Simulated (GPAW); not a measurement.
# zinc-blende (GaAs)₁₋ₓ(InAs)ₓ at x = 0.25: the As K absorption edge, part 3 of 3

Aim: the As K edge in zinc-blende (GaAs)₁₋ₓ(InAs)ₓ at x = 0.25, one member of a composition series.

GPAW 26.7.0; X-ray absorption from dipole matrix elements to empty bands, plane-wave PAW LDA.

So far. Step 5 (Spectrum with XCH, As atom 6): Main maxima below 26 eV (height): 3.4 eV (1.50), 6.0 eV (1.31), 12.0 eV (0.81), 16.8 eV (0.86) and 23.8 eV (0.96). A K edge sees empty p states on the absorber. Step 5 (Spectrum with XCH, As atom 6): The energy difference (zero at 11881 eV) isn't read as a photon energy: for so heavy an absorber the terms left out (the hole's spin, the functional's error) amount to tens of eV or more.

### 7. Spectrum with XCH, Ga atom 5

The holes are 8.1 Å apart. The excited electron is kept in the cell, where it fills the lowest empty states and screens the hole. After the field has converged, empty bands are computed with the density fixed and the dipole matrix elements are summed.

The absorber has 1 As at 2.43 Å, 2 As at 2.46 Å and 1 As at 2.49 Å (tetrahedral).

Input file xas.py:

```python
import numpy as np
from ase import Atoms
from ase.parallel import parprint, paropen
from gpaw import GPAW, PW, FermiDirac, Mixer, MixerDif, setup_paths
from gpaw.test import gen
setup_paths.insert(0, '.')
gen('Ga', name='fch1s', xcname='LDA', corehole=(1, 0, 1), write_xml=True)
from gpaw.mpi import world
world.barrier()

atoms = Atoms('GaAsGaAsGaAsGaAsGaAsGaAsInAsInAs',
    cell=[[0, 5.75425, 5.75425],
     [5.75425, 0, 5.75425],
     [5.75425, 5.75425, 0]],
    scaled_positions=[[0.9994346, 0.9998611, 0.0001379],
     [0.1240397, 0.1252676, 0.12528],
     [0.9991083, 0.0017657, 0.5002562],
     [0.1239641, 0.1269104, 0.6252491],
     [0.9997247, 0.500296, 0.0014292],
     [0.1111747, 0.6294637, 0.131015],
     [0.9987033, 0.502042, 0.501452],
     [0.1102848, 0.6311583, 0.6309476],
     [0.4991931, 0.000941, 0.9997666],
     [0.6288893, 0.1116841, 0.1293035],
     [0.4989801, 0.9994137, 0.499675],
     [0.6286984, 0.1104974, 0.6293085],
     [0.4992222, 0.4998503, 0.9995746],
     [0.6339692, 0.6350057, 0.1148992],
     [0.4982196, 0.4982273, 0.4997893],
     [0.6330286, 0.6338568, 0.6146109]],
    pbc=True)
atoms.calc = calc = GPAW(legacy_gpaw=True, mode=PW(400, force_complex_dtype=True), xc='LDA', setups={4: 'fch1s'},
    kpts={'size': (3, 3, 3), 'gamma': True}, occupations=FermiDirac(0.1),
    charge=-1, mixer=Mixer(0.1, 5, 50), maxiter=150,
    convergence={'density': 0.0001, 'eigenstates': 1e-6}, txt='scf.txt')
energy = atoms.get_potential_energy() + calc.get_reference_energy()
ef = calc.get_fermi_level()
out = dict(energy=energy, fermi=ef, forces=atoms.get_forces().tolist())
parprint(f'all-electron energy {energy:.4f} eV, Fermi level {ef:.4f} eV')
ev = np.array([[calc.get_eigenvalues(k, s) for k in range(len(calc.get_ibz_k_points()))] for s in range(calc.get_number_of_spins())])
out['homo'], out['lumo'], out['counts'] = ev[ev < ef].max(), ev[ev > ef].min(), sorted(set((ev < ef).sum((0, 2)).tolist()))
out['filled'] = (ev[:, 0] < ef).sum(1).tolist()

from ase.units import Ha
from gpaw.xas import dipole_matrix_elements
nb = int(calc.get_number_of_electrons() / 2) + 195
top, nb = nb, nb + 8 + nb // 12
nscf = calc.fixed_density(kpts={'size': (4, 4, 4), 'gamma': True}, nbands=nb,
    convergence={'bands': top, 'eigenstates': 5e-3}, maxiter=60, txt='nscf.txt')
cell = atoms.cell.array
ops = [cell.T @ U.T @ np.linalg.inv(cell.T) for U in nscf.wfs.kd.symmetry.op_scc]
E = np.arange(-6, 30, 0.1)
fwhm = np.interp(E, [4, 25], [1.82, 3.5])
Y, X, zero, highest = 0, 0, 1e9, 1e9
for spin in range(nscf.get_number_of_spins()):
    wfs = nscf.wfs
    mine = wfs.bd.get_slice()  # this rank's bands
    A = dipole_matrix_elements(wfs.setups[4])
    eps = np.zeros((wfs.kd.nibzkpts, nb))
    d = np.zeros((3, A.shape[1], wfs.kd.nibzkpts, nb), complex)
    for kpt in wfs.kpt_u:
        if kpt.s == spin and 4 in kpt.P_ani:
            eps[kpt.k, mine] = kpt.eps_n * Ha
            d[:, :, kpt.k, mine] = (kpt.weight * wfs.nspins / 2) ** 0.5 * np.inner(A, kpt.P_ani[4])
    world.sum(eps)
    world.sum(d)
    T = np.einsum('amkn,bmkn->abkn', d, d.conj()).real
    T = sum(np.einsum('ai,ijkn,bj->abkn', R, T, R) for R in ops) / len(ops)
    empty = eps > ef
    zero, highest = min(zero, eps[empty].min()), min(highest, eps[:, top - 1].min())
    lines = [(eps, T, empty)] if spin == 0 else lines + [(eps, T, empty)]
for eps, T, empty in lines:
    f = np.einsum('aakn->akn', T).reshape(3, -1)
    x = eps.ravel() - zero
    w = np.interp(x, E, fwhm) / 2.35482
    g = np.exp(-0.5 * ((E[:, None] - x) / w) ** 2) / (w * (2 * np.pi) ** 0.5)
    Y = Y + (f * empty.ravel()) @ g.T
    X = X + (f * ~empty.ravel()) @ g.T
out.update(E=E.round(2).tolist(), xas=Y.tolist(), xes=X.tolist(), zero=zero, valid=highest - zero, nk=len(eps), nb=nb)
for i in range(0, len(E), 10):
    parprint(f'{E[i]:7.2f}', *(f'{v:10.3e}' for v in Y[:, i]))
import json
with paropen('out.json', 'w') as f:
    json.dump(out, f)
```

On the command line:

```
OMP_NUM_THREADS=1 mpirun -n 4 gpaw python xas.py
```

Numbers of over 12 decimals in the logs are rounded to 6 here.

Output:

```text
Input parameters:
  charge: -1
  convergence: {density: 0.0001,
                eigenstates: 1e-06}
  kpts: {gamma: True,
         size: (3, 3, 3)}
  maxiter: 150
  mixer: {backend: pulay,
          beta: 0.1,
          method: separate,
          nmaxold: 5,
          weight: 50}
  mode: {ecut: 400.0,
         force_complex_dtype: True,
         name: pw}
  occupations: {fixmagmom: False,
[...]
*p    :     0.576803
*d    :     0.000000
--------------------------------

Diagonalizing with gridspacing h=0.050

state   all-electron     PAW
-------------------------------
4s:      -0.729245    -0.729478
4p:      -0.423197    -0.423398
*d:                   -0.111370
*f:                   -0.021469
-------------------------------
all-electron energy -1117570.4436 eV, Fermi level 5.5646 eV
[...]
28.00  1.323e-07  1.323e-07  1.295e-07
  29.00  1.337e-07  1.340e-07  1.295e-07
[key lines of the parts left out:]
Converged after 16 iterations.
Dipole moment: (-29.301110, -28.831556, -30.745209) |e|*Ang
Free energy:    -83.853286
Fermi level: 5.56459
```

The job ended after 4.5 min (4 MPI ranks of Intel Xeon Platinum 8488C (Sapphire Rapids), shared host; peak memory 0.78 GiB; 18 min of CPU time).

The Ga K spectrum, Ga atom 5, excited-electron core hole (neutral cell) (energy from the lowest empty level; intensity scaled to a mean of 1 over the first 20 eV):

```
E (eV)  isotropic  ε ∥ x  ε ∥ z
  -2.0       0.00   0.00   0.00
  -1.5       0.02   0.02   0.02
  -1.0       0.07   0.07   0.09
  -0.5       0.22   0.20   0.25
   0.0       0.45   0.43   0.51
   0.5       0.75   0.71   0.82
   1.0       1.02   0.99   1.09
   1.5       1.22   1.20   1.26
   2.0       1.39   1.38   1.41
   2.5       1.61   1.61   1.61
   3.0       1.81   1.82   1.80
   3.5       1.84   1.86   1.79
   4.0       1.64   1.67   1.59
   4.5       1.37   1.39   1.32
   5.0       1.16   1.17   1.12
   5.5       1.06   1.07   1.03
   6.0       1.02   1.03   1.00
   6.5       0.98   0.99   0.96
   7.0       0.93   0.94   0.91
   7.5       0.90   0.91   0.88
   8.0       0.91   0.92   0.89
   8.5       0.95   0.96   0.94
   9.0       1.03   1.04   1.02
   9.5       1.13   1.13   1.12
  10.0       1.22   1.22   1.21
  10.5       1.26   1.26   1.27
  11.0       1.24   1.24   1.25
  11.5       1.15   1.14   1.17
  12.0       1.02   1.02   1.04
  12.5       0.89   0.88   0.90
  13.0       0.76   0.76   0.77
  13.5       0.68   0.67   0.68
  14.0       0.62   0.62   0.62
  14.5       0.60   0.60   0.60
  15.0       0.62   0.62   0.61
  15.5       0.66   0.67   0.65
  16.0       0.71   0.72   0.69
  16.5       0.74   0.75   0.72
  17.0       0.75   0.76   0.73
  17.5       0.73   0.74   0.72
  18.0       0.71   0.72   0.71
  18.5       0.70   0.70   0.70
  19.0       0.71   0.71   0.70
  19.5       0.72   0.72   0.72
  20.0       0.74   0.74   0.74
  20.5       0.75   0.75   0.75
  21.0       0.75   0.75   0.76
  21.5       0.75   0.74   0.77
  22.0       0.75   0.74   0.78
  22.5       0.75   0.74   0.79
  23.0       0.76   0.74   0.80
  23.5       0.77   0.75   0.80
  24.0       0.78   0.77   0.81
  24.5       0.78   0.78   0.81
  25.0       0.79   0.78   0.81
  25.5       0.79   0.79   0.81
  26.0       0.80   0.79   0.81
  26.5       0.80   0.80   0.81
  27.0       0.81   0.81   0.81
```

Main maxima below 26 eV (height): 3.4 eV (1.85), 10.6 eV (1.27) and 16.8 eV (0.75). 

The energy difference (zero at 10381 eV) isn't read as a photon energy: for so heavy an absorber the terms left out (the hole's spin, the functional's error) amount to tens of eV or more.

### 8. Outcome

| Quantity | Value |
| --- | --- |
| absorber and edge | As K, atom 6 of the ground-state input (counted from 1) |
| surroundings | 3 Ga at 2.46 Å and 1 In at 2.58 Å (distorted tetrahedral) |
| highest intensity below 24 eV | 3.4 eV above the zero, height 1.50 |

In words: The As K edge of atom 6, with 3 Ga at 2.46 Å and 1 In at 2.58 Å (distorted tetrahedral), has its highest intensity of the first 24 eV at 3.4 eV above the zero, 1.5 times the mean level of the first 20 eV (Gaussian full width 2.14 eV up to 4 eV, rising linearly to 3.5 eV at 25 eV). The script folds with a Gaussian, whereas the core hole's own line is a Lorentzian, so the onset is too steep and the first peak too high. The cell shows no gap over 0.35 eV; the host's own band filling, the defect's levels or the functional may be the cause.

[Banner, clock and machine lines of the logs are left out without a mark of their own.]

[Logs are printed without paths, hosts, clocks, repeated set-up lines and the standing remarks that a program may print on its own settings, such as how far it seeks lower states.]

[Hosts, paths, dates, database ids (printed as entryN), source tags and the programs' standing remarks are cut or masked in the printed files.]

[Lists of maxima count a maximum above −3 eV only where it reaches 4 % of the highest in the window and stands out from its surroundings by 2 % of it (1.5 % where it reaches 55 %); shoulders and weaker maxima are passed over, and of the rest the first, up to two pre-edge ones and the few strongest are named.]
